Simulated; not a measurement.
# 2H-LaI2 monolayer in a perpendicular field, part 2 of 4

Aim: how the 2H-LaI2 monolayer screens a field along its normal, and what the field does to its bands. A positive field points along +c.

Plane-wave DFT, PBEsol-D3(BJ), built-in PAW.

So far. Step 2 (Relaxation): The lattice constant a goes from 4.442 to 4.161 Å.

## 3. Atoms held, field 0

A sawtooth potential applies the field, turning back in the middle of the vacuum. With the dipole correction the typed value is the field outside the slab. The induced dipole is small, so the SCF threshold is tight.

The cell differs from the one that the last finished run ended in (c 39.793 → 22.222 Å).

input.yaml

```yaml
crystal:
  lattice:
    - [4.1605056385, 0.0, 0.0]
    - [-2.0802528192, 3.6031035755, 0.0]
    - [0.0, 0.0, 22.2222621455]
  atoms:
    - { symbol: I, position: [0.3333333333, 0.6666666667, 0.4049992724], spin: 0.01 }
    - { symbol: La, position: [0.0, 0.0, 0.5], spin: 0.36 }
    - { symbol: I, position: [0.3333333333, 0.6666666667, 0.5950007276], spin: 0.01 }
magnetization:
  spin_polarized: true
kpoints:
  mp_grid: { grid: [12, 12, 1] }
  band_path:
    path: [[0, 0, 0], [0.5, 0, 0], [0.33333333, 0.33333333, 0], [0, 0, 0]]
    npoints: 16
hamiltonian:
  xc: pbesol
  dispersion: d3bj
scf:
  occupations: { method: fermi_dirac, width: 0.02585 }
  convergence: { dr2_threshold: 1.0e-10 }
efield:
  axis: 3
  dipole_correction: true
  ramp_position: 0.97
  ramp_width: 0.06
  amplitude: 0
output:
  dos: { projected: true, e_range: [-6, 5] }
  bader: true
  write_potential: true
  write_density: true
  volumetric_format: npy
  elf: true
```

Command:

```sh
> dft run input.yaml --threads 4 --pin off --max-ram 6144MiB --backend cpu --events-out ev --progress --plain --runs-dir out
```

Numbers of over 12 decimals in the logs are rounded to 6 here.

The program printed:

```text
La: projections on atomic orbitals take those of the free atom [Kr 4d10] 4f0 5s2 5p6 5d1 6s2, of charge +0.00 (hamiltonian.pseudopotentials.projection_atoms); the dataset's partial waves leave at most 1.9e-5 of an orbital's norm unspanned inside its sphere
[...]
Crystal: 3 atoms, lattice volume = 333.128 Å³
Basis set: ecut = 420 eV, 6441 PW (Γ)
Bands: 28, of which v1, the nominal top of the filled ones, is band 23 counted from 1 (22 counted from 0)
Symmetry: 6 space group operations
k-points: 19 of 144 (time reversal used)
[...]
Starting moments: Σ|m| = 0.38 μB on 3 of 3 sites
[...]
SCF iter   1: F=—  HF=-21030.902607 eV  |F-HF|=—  |Δ(HF+E_count)|=         —  Δρ=5.99e-3 (↑5.99e-3 ↓5.44e-3)  dr2=2.05e0  dr2_m=1.60e-2  M=0.249 μB ∫|m|=0.257 μB  β_m=0.87  ethr=3.10e-3  p=0.000 e·Å  D=9.27e-14 V/Å  ΔV_dip=-0.00 eV  dr2_dipole=2.74e-8  V_vac-E_F(+/−)=5.49/5.49 eV  ⟨swp⟩=7.7  Hψ=5025  notcnv=0
[...]
efield: sawtooth ramp at fractional position 0.9700 (set: `efield.ramp_position`, or a place that a band, a saddle search or an elastic batch's reference lends), width 0.0600; the density the first Hamiltonian is built on has a dipole p = 0.000 e·Å; the dipole correction subtracts the counter field D = 9.27e-14 V/Å, which shifts the + side's vacuum level by -0.00 eV against the − side's; the planar-averaged density in the ramp window peaks in size at 8.7e-6 e/Å³
[...]
SCF iter   2: F=—  HF=-21030.723434 eV  |F-HF|=—  |Δ(HF+E_count)|=   1.79e-1  Δρ=3.76e-3 (↑3.76e-3 ↓3.09e-3)  dr2=7.95e-1  dr2_m=3.24e-3  M=0.469 μB ∫|m|=0.472 μB  β_m=0.49  ethr=3.10e-3  p=-0.000 e·Å  D=-3.82e-6 V/Å  ΔV_dip=0.00 eV  dr2_dipole=1.27e-9  V_vac-E_F(+/−)=4.93/4.93 eV  ⟨swp⟩=2.1  Hψ=1529  notcnv=0  defer=38
density mixer auto → msr1: a metal under ldos (density of states about μ 0.80 of a free-electron gas's, 54 screened modes)
SCF iter   3: F=—  HF=-21030.749902 eV  |F-HF|=—  |Δ(HF+E_count)|=   2.65e-2  Δρ=3.09e-3 (↑3.09e-3 ↓2.34e-3)  dr2=3.03e-2  dr2_m=1.87e-2  M=0.927 μB ∫|m|=0.931 μB  β_m=0.72  ethr=1.77e-3  p=0.000 e·Å  D=3.20e-5 V/Å  ΔV_dip=-0.00 eV  dr2_dipole=3.16e-9  V_vac-E_F(+/−)=4.00/4.00 eV  ⟨swp⟩=2.7  Hψ=1543  notcnv=0  defer=38
[...]
SCF iter  13: F=-21030.803639 eV  HF=-21030.803639 eV  |F-HF|=3.64e-12  |Δ(HF+E_count)|=   1.83e-9  Δρ=4.03e-8 (↑4.03e-8 ↓3.95e-8)  dr2=1.98e-11  dr2_m=2.90e-12  M=0.999 μB ∫|m|=1.033 μB  ethr=1.00e-12  p=-0.000 e·Å  D=-3.77e-7 V/Å  ΔV_dip=0.00 eV  dr2_dipole=4.12e-12  V_vac-E_F(+/−)=3.78/3.78 eV  ⟨swp⟩=8.4  Hψ=4097  notcnv=0
SCF 1 converged in 13 iterations: F = -21030.803639 eV  dr2 = 1.98e-11
[...]
NSCF: frozen V_eff on 49 k-points
efield: sawtooth ramp at fractional position 0.9700 (kept from the solve that this one continues, or follows in the run), width 0.0600; the density the first Hamiltonian is built on has a dipole p = -0.000 e·Å; the dipole correction subtracts the counter field D = -3.77e-7 V/Å, which shifts the + side's vacuum level by +0.00 eV against the − side's; the planar-averaged density in the ramp window peaks in size at 8.7e-6 e/Å³
SCF converged after 13 iterations
Magnetization: 0.9991 μB (22.9995 up, 22.0005 down)
Absolute magnetization: 1.0339 μB (∫|ρ↑−ρ↓|, with the PAW one-centre terms)
[...]
Per-site moments (μB) at R_I (Å): [(0.010889, 1.319150), (0.368023, 1.319150), (0.010889, 1.319150)]
Free energy (F): -21030.803639 eV
[...]
Internal energy: -21030.803508 eV  (E = F + TS)
E sigma→0 (E₀):  -21030.803574 eV
Entropy (-TS):   -0.000131 eV (-0.044 meV/atom)
Fermi energy:    0.626451 eV
Dipole field:    D = 0.000002 V/Å  (p = 0.000003 e·Å, saw-weighted, corrected)
Work function:   Φ+ = 3.7765 eV   Φ− = 3.7765 eV
Levels:          The Fermi level and band energies are counted from a zero that moves with the ramp; work functions are not
[...]
--- Band table (eV; the first three rows and the last of 38) ---
  k-point 0 ↑: bands = [... 19 lower, -2.4978, -2.3516, -2.3516, 0.3233, 1.1463, 1.6129, 1.6129, 1.8219, ... 1 higher]
  k-point 1 ↑: bands = [... 19 lower, -2.4908, -2.4186, -2.4151, 0.3034, 1.2335, 1.5866, 1.5891, 1.7860, ... 1 higher]
  k-point 2 ↑: bands = [... 19 lower, -2.5910, -2.5773, -2.4785, 0.1949, 1.2873, 1.5592, 1.6681, 1.7260, ... 1 higher]
  k-point 18 ↓: bands = [... 19 lower, -3.4491, -3.2236, -3.1357, 1.4978, 1.6608, 1.7340, 1.8240, 1.9535, ... 1 higher]
--- Bader charges: 3 sites ---
  site symbol  charge [e]  shift [e]    m [muB]
     0      I     -0.6340     0.0000     0.1246
     1     La      1.2680     0.0000     0.7500
     2      I     -0.6340     0.0000     0.1246
  estimated error of the sums over rays = 6.1e-4 e
```

It took 14 s on 4 threads of Intel Xeon Platinum 8559C (Emerald Rapids), shared host; peak memory 0.9 GiB; 54 s of CPU time.

Reading the cycles: dr2 is the Hartree energy of the density residual (eV), the measure of convergence; HF is the Harris–Foulkes estimate of the energy, which meets the free energy F at convergence.

Numbers from this step:

```yaml
energy_at_zero_smearing: -21030.8036 eV
total_moment: 0.9991 μB
site_moments: 0.01089, 0.3680, 0.01089 μB
dipole_along_the_normal: 3.20e-6 e·Å
gap_along_the_path: 0.2208 eV
ionisation_energy_upper_face: 3.865 eV
electron_affinity_upper_face: 3.644 eV
gap_the_smaller_of_path_and_mesh: 0.2208 eV
```

Running mean over a fixed 2.5 Å (it still follows the layers) of the planar mean; the ramp of the sawtooth is left out. Electron's electrostatic potential energy less the Fermi level against z:

z (Å), electron's electrostatic potential energy less the Fermi level (eV) and a bar from the least value:
```
        3       3.78 ##############################
        4       3.78 ##############################
        5       3.77 ##############################
        6       3.74 ##############################
        7       3.02 ############################
        8       0.58 #####################
        9      -2.08 #############
       10      -5.24 ####
       11      -6.67 
       12      -5.91 ##
       13      -2.75 ###########
       14      -0.04 ###################
       15       2.52 ##########################
       16       3.70 ##############################
       17       3.77 ##############################
       18       3.78 ##############################
       19       3.78 ##############################
```

The density of states has structure finer than the step of the table below, so its rows give means over 0.2 eV, whole bins alone (the curve runs from -6 to 0.92 eV). Peaks (eV: height): total -4.87: 9.16, -4.79: 9.00, -4.29: 10.8, -3.93: 7.77, -3.57: 8.62, -3.16: 9.25, 0.86: 8.92; up -4.87: 5.59, -4.40: 4.83, -4.29: 6.37, -3.99: 4.18, -3.63: 4.86, -3.16: 5.55, 0.86: 8.89; down -4.87: 3.57, -4.79: 5.91, -4.18: 6.91, -3.93: 5.08, -3.57: 5.29, -3.11: 4.36, 0.34: 3.00.

Density of states against energy, zero at the Fermi level of the run, which the smearing sets inside the gap; means over each step; values in states/eV a cell:

```csv
energy (eV),total,up,down
-5.6,0,0,0
-5.4,0.117,0.117,0
-5.2,1.68,1.24,0.439
-5.0,3.65,2.21,1.44
-4.8,7.40,3.52,3.88
-4.6,3.33,1.15,2.18
-4.4,4.02,2.78,1.24
-4.2,6.38,2.54,3.83
-4.0,5.39,2.94,2.44
-3.8,5.10,2.53,2.57
-3.6,7.07,3.50,3.56
-3.4,5.46,2.66,2.79
-3.2,7.37,4.03,3.34
-3.0,2.89,0.900,1.99
-2.8,0,0,0
-2.6,0,0,0
-2.4,0,0,0
-2.2,0,0,0
-2.0,0,0,0
-1.8,0,0,0
-1.6,0,0,0
-1.4,0,0,0
-1.2,0,0,0
-1.0,0,0,0
-0.8,0.274,0.274,0
-0.6,2.88,2.88,0
-0.4,1.48,1.48,0
-0.2,0.390,0.390,0
0.0,0.00329,0.00329,0
0.2,1.69,0,1.69
0.4,2.28,0,2.28
0.6,1.52,0.994,0.524
0.8,4.82,4.35,0.465
```

Projected DOS per atom over height of the atomic layer and energy from the Fermi level. Layers: I La I from below.

Values in states/eV, 22 rows by 3 columns, each cell a mean:
```
0.10 3.48 0.10
0.07 1.78 0.07
0.05 0.89 0.05
0.02 0.33 0.02
0.10 1.82 0.10
0.04 0.57 0.04
0.00 0.00 0.00
0.00 0.00 0.00
0.00 0.00 0.00
0.00 0.00 0.00
0.00 0.00 0.00
0.00 0.00 0.00
1.71 0.44 1.71
2.70 0.56 2.70
2.82 0.76 2.82
2.14 0.74 2.14
2.42 1.03 2.42
1.39 0.64 1.39
2.31 1.30 2.31
0.56 0.35 0.56
0.00 0.00 0.00
0.00 0.00 0.00
```
Columns: height of the atomic layer (Å) from 9 to 13.2; rows upwards: energy from the Fermi level (eV) from -5.96 to 0.88.

Projected DOS per atom, spin up over height of the atomic layer and energy from the Fermi level. Layers: I La I from below.

Ten even steps from '_' (0.00 states/eV) to '@' (2.92 states/eV), each cell a mean:
```
__@@__
______
______
__..__
__**__
__..__
______
______
______
______
______
______
::__::
==..==
==..==
--..--
--..--
..__..
==::==
..__..
______
______
```
Columns: height of the atomic layer (Å) from 9 to 13.2; rows upwards: energy from the Fermi level (eV) from -5.96 to 0.88.

Projected DOS per atom, spin down over height of the atomic layer and energy from the Fermi level. Layers: I La I from below.

Ten even steps from '0' (0.00 states/eV) to '9' (1.67 states/eV), each cell a mean:
```
030
090
050
000
000
000
000
000
000
000
000
000
616
717
828
626
737
525
636
000
000
000
```
Columns: height of the atomic layer (Å) from 9 to 13.2; rows upwards: energy from the Fermi level (eV) from -5.96 to 0.88.

Deep bands are left out, so band numbers here count from the lowest band kept and differ from the log's. Electronic bands along the path, in eV, zero at the Fermi level of the run, which the smearing sets inside the gap; # counts the bands kept:

```
  point  up #7  up #8  up #9  up #10  down #7  down #8  down #9  down #10
      Γ  -0.30   0.52   0.99    0.99     0.41     0.91     1.23      1.23
halfway  -0.61   0.73   0.94    1.02     0.29     0.97     1.16      1.17
      M  -0.70   0.83   0.95    1.00     0.13     1.00     1.17      1.19
halfway  -0.44   0.89   0.97    0.98     0.45     1.12     1.14      1.15
      K  -0.09   0.76   0.95    1.09     0.87     1.03     1.11      1.20
halfway  -0.60   0.72   0.95    1.03     0.35     0.96     1.16      1.18
      Γ  -0.30   0.52   0.99    0.99     0.41     0.91     1.23      1.23
```

Spin density in the ca plane at fractional y = 0.667, with atoms of I within 0.2 Å of it.

Values in units of 1e-2 e/Å³, 6 rows by 16 columns, each cell a mean:
```
 0.0  0.0  0.0  0.0  0.0  0.0  0.1  0.3  2.0  4.9  0.8  0.2  0.0  0.0  0.0  0.0
 0.0  0.0  0.0  0.0  0.0  0.0  0.0  0.3  1.9  4.3  0.8  0.1  0.0  0.0  0.0  0.0
 0.0  0.0  0.0  0.0  0.0  0.1  0.1  0.0  0.8  1.7  0.3  0.0  0.1  0.0  0.0  0.0
 0.0  0.0  0.0  0.0  0.0  0.2  0.3  0.0 -0.1  0.3 -0.2  0.1  0.4  0.1  0.0  0.0
 0.0  0.0  0.0  0.0  0.0  0.2  0.3 -0.1  0.1  0.5 -0.1  0.0  0.3  0.1  0.0  0.0
 0.0  0.0  0.0  0.0  0.0  0.0  0.0  0.1  1.2  2.4  0.5  0.0  0.1  0.0  0.0  0.0
```
Columns run along c (16.0 Å, from fractional 0.09 to 0.81 of the cell), rows up along a (4.2 Å). Atoms in or near the plane, at fractional coordinates: I at (0.40, 0.33), I at (0.60, 0.33).

ELF in the ca plane at fractional y = 0.667, with atoms of I within 0.2 Å of it. It is the smooth field of the valence electrons, not physical close to the nuclei.

Values, 6 rows by 16 columns, each cell a mean:
```
0.00 0.00 0.00 0.00 0.00 0.04 0.17 0.20 0.17 0.44 0.11 0.23 0.11 0.01 0.00 0.00
0.00 0.00 0.00 0.00 0.01 0.10 0.35 0.37 0.17 0.35 0.20 0.42 0.25 0.04 0.00 0.00
0.00 0.00 0.00 0.00 0.08 0.51 0.72 0.66 0.39 0.13 0.59 0.65 0.72 0.30 0.02 0.00
0.00 0.00 0.00 0.01 0.15 0.68 0.54 0.39 0.56 0.24 0.59 0.33 0.72 0.46 0.05 0.00
0.00 0.00 0.00 0.01 0.13 0.65 0.60 0.43 0.54 0.21 0.61 0.39 0.73 0.43 0.04 0.00
0.00 0.00 0.00 0.00 0.05 0.41 0.71 0.68 0.30 0.14 0.51 0.70 0.65 0.21 0.01 0.00
```
Columns run along c (16.0 Å, from fractional 0.09 to 0.81 of the cell), rows up along a (4.2 Å). Atoms in or near the plane, at fractional coordinates: I at (0.40, 0.33), I at (0.60, 0.33).

Electrostatic potential energy in the ca plane at fractional y = 0.667, with atoms of I within 0.2 Å of it. With pseudopotentials it is smooth inside the atoms' cores, unlike the true potential.

Ten even steps from '0' (-19 eV) to '9' (4 eV), each cell a mean:
```
99999999999999999999988655567889999999999999
99999999999999999999987644467899999999999999
99999999999999999999987654567899999999999999
99999999999999999887788766678877789999999999
99999999999999998631247877787521268999999999
99999999999999997203104788885013116999999999
99999999999999985059812788873079604899999999
99999999999999985059812788872089704899999999
99999999999999996114204788885024106899999999
99999999999999998520137887887410158999999999
99999999999999999877778776678777789999999999
```
Columns run along c (16.0 Å, from fractional 0.09 to 0.81 of the cell; values clipped at the 3rd and 97th percentile), rows up along a (4.2 Å). Atoms in or near the plane, at fractional coordinates: I at (0.40, 0.33), I at (0.60, 0.33).

The gap is 0.22 eV, with the valence edge 3.86 eV and the conduction edge 3.64 eV under the upper vacuum level. Spin-orbit coupling, left out in this run, matters for the bands of elements this heavy.

## 4. Single point, field 0.03 V/Å

Changes to input.yaml since step 3:

```diff
@@ -27,6 +27,4 @@
   ramp_width: 0.06
-  amplitude: 0
+  amplitude: 0.03
 output:
-  dos: { projected: true, e_range: [-6, 5] }
-  bader: true
   write_potential: true
@@ -34,2 +32 @@
   volumetric_format: npy
-  elf: true
```

The program printed:

```text
[...]
Crystal: 3 atoms, lattice volume = 333.128 Å³
Basis set: ecut = 420 eV, 6441 PW (Γ)
Bands: 28, of which v1, the nominal top of the filled ones, is band 23 counted from 1 (22 counted from 0)
Symmetry: 6 space group operations
k-points: 19 of 144 (time reversal used)
[...]
Starting moments: Σ|m| = 0.38 μB on 3 of 3 sites
[...]
k-point 1 ↑: bands = [... 19 lower, -2.4913, -2.4185, -2.4147, 0.3033, 1.2334, 1.5865, 1.5891, 1.7859, ... 1 higher]
  k-point 2 ↑: bands = [... 19 lower, -2.5910, -2.5777, -2.4781, 0.1949, 1.2872, 1.5592, 1.6680, 1.7260, ... 1 higher]
  k-point 18 ↓: bands = [... 19 lower, -3.4494, -3.2236, -3.1355, 1.4977, 1.6607, 1.7340, 1.8240, 1.9534, ... 1 higher]
[key lines of the parts left out:]
SCF converged after 13 iterations
Magnetization: 0.9991 μB (22.9995 up, 22.0005 down)
Free energy (F): -21030.803868 eV
Fermi energy:    0.626408 eV
Dipole field:    D = 0.008290 V/Å  (p = 0.015262 e·Å, saw-weighted, corrected)
```

The job ended after 11 s (4 threads; peak memory 0.9 GiB).

The dipole is 0.0153 e·Å, and the gap 0.221 eV.

## 5. Atoms held, field -0.03 V/Å

Changes to input.yaml since step 4:

```diff
@@ -27,3 +27,3 @@
   ramp_width: 0.06
-  amplitude: 0.03
+  amplitude: -0.03
 output:
```

The program printed:

```text
[...]
Crystal: 3 atoms, lattice volume = 333.128 Å³
Basis set: ecut = 420 eV, 6441 PW (Γ)
Bands: 28, of which v1, the nominal top of the filled ones, is band 23 counted from 1 (22 counted from 0)
Symmetry: 6 space group operations
k-points: 19 of 144 (time reversal used)
[...]
Starting moments: Σ|m| = 0.38 μB on 3 of 3 sites
[...]
k-point 1 ↑: bands = [... 19 lower, -2.4913, -2.4185, -2.4147, 0.3033, 1.2334, 1.5865, 1.5891, 1.7859, ... 1 higher]
  k-point 2 ↑: bands = [... 19 lower, -2.5910, -2.5777, -2.4781, 0.1949, 1.2872, 1.5592, 1.6680, 1.7260, ... 1 higher]
  k-point 18 ↓: bands = [... 19 lower, -3.4494, -3.2236, -3.1355, 1.4977, 1.6607, 1.7340, 1.8240, 1.9534, ... 1 higher]
[key lines of the parts left out:]
SCF converged after 13 iterations
Magnetization: 0.9991 μB (22.9995 up, 22.0005 down)
Free energy (F): -21030.803868 eV
Fermi energy:    0.626408 eV
Dipole field:    D = -0.008290 V/Å  (p = -0.015262 e·Å, saw-weighted, corrected)
```

Elapsed: 11 s, on 4 threads; peak memory 0.9 GiB.

The dipole is -0.0153 e·Å, and the gap 0.221 eV.

## 6. Atoms held, field 0.15 V/Å

Changes to input.yaml since step 5:

```diff
@@ -25,5 +25,5 @@
   dipole_correction: true
-  ramp_position: 0.97
-  ramp_width: 0.06
-  amplitude: -0.03
+  ramp_position: 0.9591
+  ramp_width: 0.0819
+  amplitude: 0.15
 output:
```

The program printed:

```text
[...]
Crystal: 3 atoms, lattice volume = 333.128 Å³
Basis set: ecut = 420 eV, 6441 PW (Γ)
Bands: 28, of which v1, the nominal top of the filled ones, is band 23 counted from 1 (22 counted from 0)
Symmetry: 6 space group operations
k-points: 19 of 144 (time reversal used)
[...]
Starting moments: Σ|m| = 0.38 μB on 3 of 3 sites
[...]
k-point 1 ↑: bands = [... 19 lower, -2.5028, -2.4171, -2.4056, 0.3020, 1.2321, 1.5852, 1.5879, 1.7848, ... 1 higher]
  k-point 2 ↑: bands = [... 19 lower, -2.5911, -2.5875, -2.4707, 0.1937, 1.2856, 1.5580, 1.6668, 1.7250, ... 1 higher]
  k-point 18 ↓: bands = [... 19 lower, -3.4554, -3.2233, -3.1319, 1.4965, 1.6596, 1.7329, 1.8229, 1.9523, ... 1 higher]
[key lines of the parts left out:]
SCF converged after 13 iterations
Magnetization: 0.9991 μB (22.9995 up, 22.0005 down)
Free energy (F): -21030.809362 eV
Fermi energy:    0.625186 eV
Dipole field:    D = 0.041455 V/Å  (p = 0.076317 e·Å, saw-weighted, corrected)
```

It took 11 s on 4 threads; peak memory 0.91 GiB; 42 s of CPU time.

The dipole is 0.0763 e·Å, and the gap 0.221 eV.

## 7. Atoms held, field 0.25 V/Å

Changes to input.yaml since step 6:

```diff
@@ -27,3 +27,3 @@
   ramp_width: 0.0819
-  amplitude: 0.15
+  amplitude: 0.25
 output:
```

The program printed:

```text
[...]
Crystal: 3 atoms, lattice volume = 333.128 Å³
Basis set: ecut = 420 eV, 6441 PW (Γ)
Bands: 28, of which v1, the nominal top of the filled ones, is band 23 counted from 1 (22 counted from 0)
Symmetry: 6 space group operations
k-points: 19 of 144 (time reversal used)
[...]
Starting moments: Σ|m| = 0.38 μB on 3 of 3 sites
[...]
k-point 1 ↑: bands = [... 19 lower, -2.5196, -2.4145, -2.3929, 0.2996, 1.2298, 1.5828, 1.5859, 1.7829, ... 1 higher]
  k-point 2 ↑: bands = [... 19 lower, -2.6028, -2.5912, -2.4596, 0.1916, 1.2827, 1.5560, 1.6646, 1.7234, ... 1 higher]
  k-point 18 ↓: bands = [... 19 lower, -3.4661, -3.2225, -3.1253, 1.4945, 1.6577, 1.7310, 1.8211, 1.9505, ... 1 higher]
[key lines of the parts left out:]
SCF converged after 13 iterations
Magnetization: 0.9991 μB (22.9995 up, 22.0005 down)
Free energy (F): -21030.819539 eV
Fermi energy:    0.623048 eV
Dipole field:    D = 0.069109 V/Å  (p = 0.127229 e·Å, saw-weighted, corrected)
```

Elapsed: 11 s, on 4 threads; peak memory 0.9 GiB.

The dipole is 0.127 e·Å, and the gap 0.221 eV.

## 8. Atoms held, field -0.25 V/Å

Changes to input.yaml since step 7:

```diff
@@ -27,4 +27,6 @@
   ramp_width: 0.0819
-  amplitude: 0.25
+  amplitude: -0.25
 output:
+  dos: { projected: true, e_range: [-6, 5] }
+  bader: true
   write_potential: true
@@ -32 +34,2 @@
   volumetric_format: npy
+  elf: true
```

The program printed:

```text
[...]
Crystal: 3 atoms, lattice volume = 333.128 Å³
Basis set: ecut = 420 eV, 6441 PW (Γ)
Bands: 28, of which v1, the nominal top of the filled ones, is band 23 counted from 1 (22 counted from 0)
Symmetry: 6 space group operations
k-points: 19 of 144 (time reversal used)
[...]
Starting moments: Σ|m| = 0.38 μB on 3 of 3 sites
[...]
k-point 18 ↓: bands = [... 19 lower, -3.4657, -3.2221, -3.1249, 1.4949, 1.6581, 1.7314, 1.8215, 1.9509, ... 1 higher]
--- Bader charges: 3 sites ---
  site symbol  charge [e]  shift [e]    m [muB]
     0      I     -0.6210     0.0000     0.1223
     1     La      1.2679     0.0000     0.7498
     2      I     -0.6469     0.0000     0.1270
  estimated error of the sums over rays = 5.9e-4 e
[key lines of the parts left out:]
SCF converged after 13 iterations
Magnetization: 0.9991 μB (22.9995 up, 22.0005 down)
Free energy (F): -21030.819539 eV
Fermi energy:    0.623450 eV
Dipole field:    D = -0.069109 V/Å  (p = -0.127228 e·Å, saw-weighted, corrected)
```

Elapsed: 14 s, on 4 threads; peak memory 0.9 GiB.

The dipole is -0.127 e·Å, and the gap 0.221 eV.

(Part 2 of 4 ends here.)

[Logs are printed without paths, hosts, clocks, repeated set-up lines and the standing remarks that a program may print on its own settings, such as how far it seeks lower states.]

[Hosts, paths, dates, database ids (printed as entryN), source tags and the programs' standing remarks are cut or masked in the printed files.]

[Maps of the electrostatic potential energy from the program leave out the sawtooth potential of an applied field or a dipole correction, so their vacuum need not be flat; planar profiles and work functions include it.]
